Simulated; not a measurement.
## Quasiparticle gap of Y2CF2 (MXene monolayer)

Wanted: the fundamental gap of Y2CF2 (MXene monolayer) with a many-body correction, and what it costs.

Calculated with an electronic-structure code; PBE, then G0W0 on it, plane waves, PAW.

## 1. The structure

The cell holds 5 atoms: 1 C, 2 Y and 2 F. Cell: a = 3.555 Å, b = 3.555 Å, c = 33.400 Å, α = 90.0°, β = 90.0°, γ = 120.0°. Vacuum lies along c.

The structure was relaxed with PBE-D3(BJ). The runs that relaxed it are not among those shown. The default PAW set here is soft_2. Its files were made with PBE. The Coulomb interaction is cut off across the vacuum.

## 2. Bands along the symmetry lines

The cheap functional maps the bands first; the places of the edges decide which points the dearer methods must see.

This step: DFT, PBE, plane waves, PAW.

input.yaml reads:

```yaml
crystal:
  lattice:
    - [3.5545917742, 0.0, 0.0]
    - [-1.7772958871, 3.0783667766, 0.0]
    - [0.0, 0.0, 33.4]
  atoms:
    - { symbol: C, position: [0.0, 0.0, 0.5] }
    - { symbol: "Y", position: [0.3333333333, 0.6666666667, 0.5410538645] }
    - { symbol: "Y", position: [0.6666666667, 0.3333333333, 0.4589461355] }
    - { symbol: F, position: [0.6666666667, 0.3333333333, 0.5762566794] }
    - { symbol: F, position: [0.3333333333, 0.6666666667, 0.4237433206] }
  periodic: [true, true, false]
kpoints:
  mp_grid: { grid: [6, 6, 1] }
  band_path:
    path:
      - [0, 0, 0]
      - [0.5, 0, 0]
      - [0.3333333333333, 0.3333333333333, 0]
      - [0, 0, 0]
    npoints: 10
hamiltonian:
  xc: pbe
scf:
  occupations: { method: fermi_dirac, width: 0.02 }
  n_extra_bands: 5
output:
  eigenvalues: true
  write_density: true
  write_potential: true
  elf: true
  volumetric_format: npy
```

On the command line:

```sh
$ dft run input.yaml --threads 4 --pin off --max-ram 17510MiB --backend cpu --events-out ev --progress --plain --runs-dir out
```

Numbers of over 12 decimals in the logs are rounded to 6 here.

Log:

```text
scf.n_extra_bands = 5 over 20 filled bands (N_el = 40.0): the run solves 25 bands
Engine: dft, aarch64-unknown-linux-gnu
Pseudopotentials: kind: paw
Pseudopotential: C, paw, valence charge 4, recommended cutoff 420 eV (normal), C.paw
Pseudopotential: Y, paw, valence charge 11, recommended cutoff 420 eV (normal), Y.paw
Pseudopotential: F, paw, valence charge 7, recommended cutoff 420 eV (normal), F.paw
Functional definition: PBE
  parameter kappa = 0.804
  parameter beta = 0.066725
  exchange = pbe_x(kappa = kappa, mu = beta*pi^2/3)
  correlation = pbe_c(beta = beta)
Crystal: 5 atoms, lattice volume = 365.474 Å³
Basis set: ecut = 420 eV, 7053 PW (Γ)
Bands: 25, of which v1, the nominal top of the filled ones, is band 20 counted from 1 (19 counted from 0)
Symmetry: 12 space group operations
Space group: P-3m1 (ITA 164), of the structure as read, at distance tolerance 7.1e-5 Å
k-points: 7 of 36
Non-local potential: C, projectors of the file, l = 0: 2, l = 1: 2, l = 2: 1
Non-local potential: Y, projectors of the file, l = 0: 3, l = 1: 2, l = 2: 2, l = 3: 1
Non-local potential: F, projectors of the file, l = 0: 2, l = 1: 2, l = 2: 1
PAW form: soft (Blöchl's): semilocal exchange-correlation on the pseudo side does not see the compensation charge
PAW one-centre angular grid: C, 110 points (default); XC on 64 Gauss nodes
PAW one-centre angular grid: Y, 590 points (default); XC on 64 Gauss nodes
PAW one-centre angular grid: F, 110 points (default); XC on 64 Gauss nodes
Initial density: superposition of atomic densities (neutral atoms: chi_scale 0, normalization atom), corrected by the library's trained network
Initial wavefunctions: pseudopotential atomic-orbital guess
Functional: x = pbe(κ = 0.804, μ = 0.219515), c = pbe(β = 0.066725)
SCF iter   1: F=—  HF=-9571.437911 eV  |F-HF|=—  |Δ(HF+E_count)|=         —  Δρ=2.20e-3  dr2=1.70e-2  ethr=1.77e-3  ⟨swp⟩=10.6  Hψ=1194  notcnv=0
preconditioner: auto → Resta (q_TF=auto, 1.887 Å⁻¹)  ε∞=1.6  [insulator: Δε(μ)=1.071 eV  Ē_g=14.664 eV  σ=0.020 eV  W_gap=1.00  n_scr=20 (ndim 8)  ℏωp=11.0 eV  f_vac=0.768  D(μ)=0.00/eV (n_scr^D=0)  ε∞_Penn≈1.6  vacuum switching on, ρ_ref=1.6e-2 e/Å³]
SCF iter   2: F=—  HF=-9571.434383 eV  |F-HF|=—  |Δ(HF+E_count)|=   3.53e-3  Δρ=1.11e-3  dr2=5.01e-3  ethr=4.24e-5  ⟨swp⟩=4.7  Hψ=448  notcnv=0  defer=6
SCF iter   3: F=—  HF=-9571.434068 eV  |F-HF|=—  |Δ(HF+E_count)|=   3.15e-4  Δρ=7.07e-4  dr2=2.30e-3  ethr=1.25e-5  ⟨swp⟩=2.1  Hψ=267  notcnv=0  defer=6
SCF iter   4: F=—  HF=-9571.433739 eV  |F-HF|=—  |Δ(HF+E_count)|=   3.29e-4  Δρ=1.26e-4  dr2=4.25e-5  ethr=5.76e-6  ⟨swp⟩=3.0  Hψ=338  notcnv=0  defer=6
SCF iter   5: F=—  HF=-9571.433754 eV  |F-HF|=—  |Δ(HF+E_count)|=   1.50e-5  Δρ=6.78e-5  dr2=1.21e-5  ethr=1.06e-7  ⟨swp⟩=3.0  Hψ=373  notcnv=0  defer=6
SCF iter   6: F=—  HF=-9571.433758 eV  |F-HF|=—  |Δ(HF+E_count)|=   3.81e-6  Δρ=2.36e-5  dr2=1.11e-6  ethr=3.01e-8  ⟨swp⟩=3.3  Hψ=361  notcnv=0  defer=6
SCF iter   7: F=—  HF=-9571.433759 eV  |F-HF|=—  |Δ(HF+E_count)|=   8.91e-7  Δρ=5.21e-6  dr2=1.06e-7  ethr=2.78e-9  ⟨swp⟩=3.0  Hψ=332  notcnv=0  defer=6
SCF iter   8: F=-9571.433758 eV  HF=-9571.433759 eV  |F-HF|=2.78e-8  |Δ(HF+E_count)|=   2.09e-8  Δρ=3.57e-6  dr2=3.99e-8  ethr=2.50e-10  ⟨swp⟩=12.0  Hψ=713  notcnv=0
SCF 1 converged in 8 iterations: F = -9571.433758 eV  dr2 = 3.99e-8
  greatest PAW one-centre occupation: 0.993 electrons in one spin orbital (limit 2), on the Y atom at site 2 (counted from 0), in its partial waves of l = 0
NSCF: frozen V_eff on 31 k-points
WARN: The output density's exchange-correlation potential varies sharply where the density is thin. Do not read a vacuum level from v_tot or v_xc, or from such a field of the output density. On a cell that repeats whose density bears no net charge and no dipole along the vacuum's axis use v_es (v_loc + v_h of the components); under efield.dipole_correction with no amplitude use v_es + v_field, which holds any externa [...]
SCF converged after 8 iterations
Free energy (F): -9571.433758 eV
Harris-Foulkes:  -9571.433759 eV  (|F-HF|=2.78e-8)
Internal energy: -9571.433758 eV  (E = F + TS)
E sigma→0 (E₀):  -9571.433758 eV
Fermi energy:    -3.726340 eV
--- Per-component energies (eV) ---
  E_band       = -781.450790
  E_kinetic    = 1114.407519
  E_local      = -84269.661913  (includes V_loc(G=0)·N_el)
  E_nonlocal   = 272.406863
  E_hartree    = 41506.160055
  E_xc         = -557.741811
  E_vxc        = -666.693067  (∫ρ·V_xc dr)
  E_paw        = -6150.191881  (= ΣΔE_a)
  E_vpaw       = -244.234648  (= ΣTr[D̂ρ^β])
  E_aug_tail   = 0.004140  (compensation charges beyond the density's cutoff)
  E_ewald      = 38513.183269
  E_smearing   = -0.000000  (= −TS)
  E_closure    = -0.000000  (closes the sum)
  Σ components = -9571.433758   (vs F -9571.433758, Δ=0.00e0)
--- Band table (eV; the first three rows and the last of 7) ---
  k-point 0: bands = [... 16 lower, -9.8751, -5.7817, -4.2781, -4.2781, -1.4474 (-1.4474°), -1.2810, -1.1059, -1.1059, ... 1 higher]
  k-point 1: bands = [... 16 lower, -9.7821, -5.4890, -4.9436, -4.3606, -1.8942, -1.1492 (-1.1492°), -0.8637, -0.6837, ... 1 higher]
  k-point 2: bands = [... 16 lower, -9.8802, -5.6836, -5.0485, -4.4365, -2.8111, -0.4433, 0.1360 (0.1360°), 0.2592, ... 1 higher]
  k-point 6: bands = [... 16 lower, -9.8061, -5.5145, -5.5145, -4.9004, -1.2726, -0.2887, -0.2887, 0.3845, ... 1 higher]
  ° read free of the cell's end (the report's vacuum.weakly_bound_levels)
```

Elapsed: 3.5 s, on 4 threads of Arm Neoverse V1, shared host; peak memory 0.65 GiB.

Numbers from this step:

- filled bands: 20
- gap: 1.111 eV
- valence top at: Γ
- conduction bottom at: k = (0.000, -0.500, 0.000)
- least direct gap: 1.277 eV
- cell height: 33.4 Å
- thickness between outer atoms: 5.094 Å
- ionisation potential (top face): 4.278 eV
- electron affinity (top face): 3.168 eV

The gap is indirect, with the least direct gap 0.17 eV higher.

Electronic bands along the path, in eV, zero at the top of the highest nominally filled band:

```
  point  band 17  band 18  band 19  band 20  band 21  band 22  band 23  band 24
      Γ    -5.60    -1.50     0.00     0.00     2.83     3.00     3.17     3.17
halfway    -5.56    -1.15    -0.92    -0.13     1.88     3.42     3.86     3.99
      M    -5.53    -1.59    -0.63    -0.17     1.11     4.33     4.89     5.08
halfway    -5.52    -1.50    -0.73    -0.62     1.99     4.23     4.50     4.82
      K    -5.53    -1.24    -1.24    -0.62     3.01     3.99     3.99     4.66
halfway    -5.57    -1.14    -0.89    -0.45     2.64     2.65     3.94     4.10
      Γ    -5.60    -1.50     0.00     0.00     2.83     3.00     3.17     3.17
```

Electrostatic potential energy in the ca plane at fractional y = 0.333, with atoms of Y and F within 0.2 Å of it. With pseudopotentials it is smooth inside the atoms' cores, unlike the true potential.

Ten even steps from '0' (-48 eV) to '9' (0 eV), each cell a mean:
```
99999999999999999999986445899988889999999999
99999999999999999999872000489999973379999999
99999999999999999999850000279999930039999999
99999999999999999999861000379999950059999999
99999999999999999999874112689998887799999999
99999999999999999999988767899988889999999999
99999999999999999999999889999877778999999999
99999999999999999999999999999876678999999999
99999999999999999999998888999987788999999999
```
Columns run along c (16.0 Å, from fractional 0.20 to 0.68 of the cell; values clipped at the 3rd and 97th percentile), rows up along a (3.6 Å). Atoms in or near the plane, at fractional coordinates: Y at (0.46, 0.67), F at (0.58, 0.67).

Valence density in the ca plane at fractional y = 0.333, with atoms of Y and F within 0.2 Å of it. It is the smooth field of the valence electrons, not physical close to the nuclei.

Ten steps, logarithmic in the rise over the least value, from '0' (0 e/Å³) to '9' (10 e/Å³), each cell a mean:
```
00000000000000000000113444222211123321000000
00000000000000000000125776421111257752000000
00000000000000000000136777521111379973100000
00000000000000000000136777521111369963000000
00000000000000000000024665321111235531000000
00000000000000000000112332222222222210000000
00000000000000000001121112233333321000000000
00000000000000000001221112233333321000000000
00000000000000000001111122222222211100000000
```
Columns run along c (16.0 Å, from fractional 0.20 to 0.68 of the cell), rows up along a (3.6 Å). Atoms in or near the plane, at fractional coordinates: Y at (0.46, 0.67), F at (0.58, 0.67).

## 3. The quasiparticle correction

G0W0 replaces the xc potential by the self-energy, built once from these orbitals. Only a window of levels is corrected, while the sums run over the empty bands that the input names.

This step: G0W0 on PBE, plane waves, PAW.

input.yaml, the sections that differ from step 2:

```yaml
kpoints:
  mp_grid: { grid: [6, 6, 1] }
scf:
  occupations: { method: fixed }
  convergence: { dr2_threshold: 1.0e-10 }
gw:
  n_empty_bands: 338
  ecut_chi: 55.0
  qp_bands: [v2, c2]
  qp_kpoints: band_edges
  screening: { model: contour_deformation }
# crystal, hamiltonian: as in step 2
# output: removed
```

Log:

```text
[...]
Crystal: 5 atoms, lattice volume = 365.474 Å³
Basis set: ecut = 420 eV, 7053 PW (Γ)
Bands: 25, of which v1, the nominal top of the filled ones, is band 20 counted from 1 (19 counted from 0)
Symmetry: 12 space group operations
[...]
k-points: 7 of 36
[...]
SCF iter   1: F=—  HF=-9571.436690 eV  |F-HF|=—  |Δ(HF+E_count)|=         —  Δρ=2.21e-3  dr2=1.72e-2  ethr=1.77e-3  ⟨swp⟩=7.0  Hψ=919  notcnv=0  defer=20
[...]
SCF iter  11: F=-9571.433759 eV  HF=-9571.433759 eV  |F-HF|=5.28e-11  |Δ(HF+E_count)|=  9.09e-12  Δρ=3.53e-8  dr2=3.99e-12  ethr=1.00e-12  ⟨swp⟩=3.0  Hψ=363  notcnv=0
SCF 1 converged in 11 iterations: F = -9571.433759 eV  dr2 = 3.99e-12
[...]
NSCF: frozen V_eff on 7 k-points
G₀W₀ screening: q 1/7
[... further progress lines ...]
SCF converged after 11 iterations
Free energy (F): -9571.433759 eV
[...]
Internal energy: -9571.433759 eV  (E = F + TS)
E sigma→0 (E₀):  -9571.433759 eV
Fermi energy:    -4.278027 eV
[...]
--- Band table (eV; the first three rows and the last of 7) ---
  k-point 0: bands = [... 16 lower, -9.8752, -5.7817, -4.2780, -4.2780, -1.4474 (-1.4474°), -1.2810, -1.1059, -1.1059, ... 1 higher]
  k-point 1: bands = [... 16 lower, -9.7821, -5.4890, -4.9435, -4.3606, -1.8942, -1.1492 (-1.1492°), -0.8637, -0.6837, ... 1 higher]
  k-point 2: bands = [... 16 lower, -9.8802, -5.6836, -5.0485, -4.4365, -2.8111, -0.4433, 0.1360 (0.1360°), 0.2593, ... 1 higher]
  k-point 6: bands = [... 16 lower, -9.8061, -5.5144, -5.5144, -4.9003, -1.2726, -0.2886, -0.2886, 0.3845, ... 1 higher]
  ° read free of the cell's end (the report's vacuum.weakly_bound_levels)
--- G₀W₀: contour deformation, 7 samples at zero and on the imaginary axis and 2 off it, 36 q-points, 338 empty bands' worth ---
  eigenvalues of the whole cell's RPA ε∞ on this k-mesh (on a slab, of 1 + 4πα/V) = 1.1514, 2.9382, 2.9382; static W/v taken at q = 0 is 0.533441
  gw.qp_kpoints: band_edges: 7 of 7 stored k-points solved, in 1 pass; an edge of the gap read off the rows below is read off those points alone
    ik  band        ε_KS         Σx   Σc(E_QP)       V_xc       Z   E_QP_lin       E_QP  E_QP is
     0    19     -4.2780   -17.1634     1.8605   -15.1534  0.6910    -4.4289    -4.4275  root
     0    20     -4.2780   -17.1634     1.8605   -15.1534  0.6910    -4.4289    -4.4275  root
     0    21     -1.4474    -3.7707    -2.7427    -6.9892  0.7858    -0.9559    -0.9716  root
     0    22     -1.2810    -3.9762    -2.7091    -7.1976  0.7818    -0.7493    -0.7687  root
     1    19     -4.9435   -16.4867     1.9960   -14.2589  0.6784    -5.1793    -5.1753  root
     1    20     -4.3606   -16.9000     1.8430   -14.9028  0.6896    -4.5163    -4.5148  root
     1    21     -1.8942    -8.4489    -4.2682   -13.5194  0.7108    -1.0215    -1.0920  root
     1    22     -1.1492    -5.1762    -3.3397    -9.1057  0.7553    -0.5327    -0.5594  root
     2    19     -5.0485   -17.1598     2.3197   -14.5150  0.6811    -5.3816    -5.3736  root
     2    20     -4.4365   -16.9026     1.8939   -14.8454  0.6877    -4.6014    -4.5997  root
     2    21     -2.8111    -8.7204    -3.8722   -13.3436  0.7195    -2.0073    -2.0600  root
     2    22     -0.4433    -6.7678    -4.0064   -11.5045  0.7205     0.3383     0.2870  root
     3    19     -4.9059   -17.0783     2.2422   -14.5419  0.6832    -5.2063    -5.1999  root
     3    20     -4.4448   -17.0610     1.9347   -14.9591  0.6874    -4.6137    -4.6119  root
     3    21     -3.1674    -8.8427    -3.6953   -13.2645  0.7218    -2.3945    -2.4409  root
     3    22      0.0519    -7.7506    -4.7598   -13.3945  0.7043     1.0223     0.9360  root
     4    19     -5.1668   -17.1489     2.3102   -14.4902  0.6804    -5.5250    -5.5153  root
     4    20     -4.7318   -16.3410     1.8148   -14.3405  0.6832    -4.9199    -4.9175  root
     4    21     -1.6423    -8.3115    -4.3721   -13.4829  0.7032    -0.7702    -0.8430  root
     4    22     -1.6317    -9.5878    -4.1389   -14.5454  0.6969    -0.7337    -0.8129  root
     5    19     -4.9963   -16.3969     1.9734   -14.1804  0.6783    -5.2438    -5.2393  root
     5    20     -4.9156   -16.9256     2.2028   -14.4407  0.6820    -5.2035    -5.1976  root
     5    21     -2.2110    -9.2024    -3.9552   -13.9459  0.7082    -1.3546    -1.4226  root
     5    22     -0.4712    -8.7805    -4.6566   -14.2926  0.6744     0.4225     0.3842  root
     6    19     -5.5144   -16.9221     2.4311   -14.1913  0.6583    -5.8220    -5.8141  root
     6    20     -4.9003   -16.7489     2.1974   -14.2571  0.6834    -5.2010    -5.1946  root
     6    21     -1.2726    -8.5919    -4.5329   -13.9268  0.6924    -0.3938    -0.4707  root
     6    22     -0.2886    -8.7291    -4.7634   -14.4152  0.6597     0.6355     0.6340  root
```

Run time: 1.9 min. Hardware: 4 threads; peak memory 2.3 GiB.

This step gave:

```
bands summed                                 : 358
plane waves in the screening matrix          : 341
q-points in the mesh                         : 36
G0W0 gap on the mesh                         : 1.987 eV
k of the valence top                         : 0, 0, 0
k of the conduction bottom                   : 0, -0.5, 0
starting gap on the mesh                     : 1.111 eV
Z at the valence top                         : 0.6910
Z at the conduction bottom                   : 0.7218
least direct G0W0 gap on the computed points : 2.171 eV
```

The gap on the mesh goes from 1.11 eV to 1.99 eV, a correction of +0.88 eV. Between the two edge states, bare exchange in place of the xc potential would open the gap by 6.43 eV, and correlation takes back 5.56 eV.

(Continued in part 2 of 2.)

[Paths, hosts, dates, memory and timing lines, banners, echoed tables and standing remarks are left out of the program output.]

[Logs are printed without paths, hosts, clocks, repeated set-up lines and the standing remarks that a program may print on its own settings, such as how far it seeks lower states.]

[Runs of the session that timed out or met a known fault of the program may be left out.]

[Cells called generated may have been cut or substituted from an entry of the Crystallography Open Database or the Materials Project.]

[Hosts, paths, dates, database ids (printed as entryN), source tags and the programs' standing remarks are cut or masked in the printed files.]
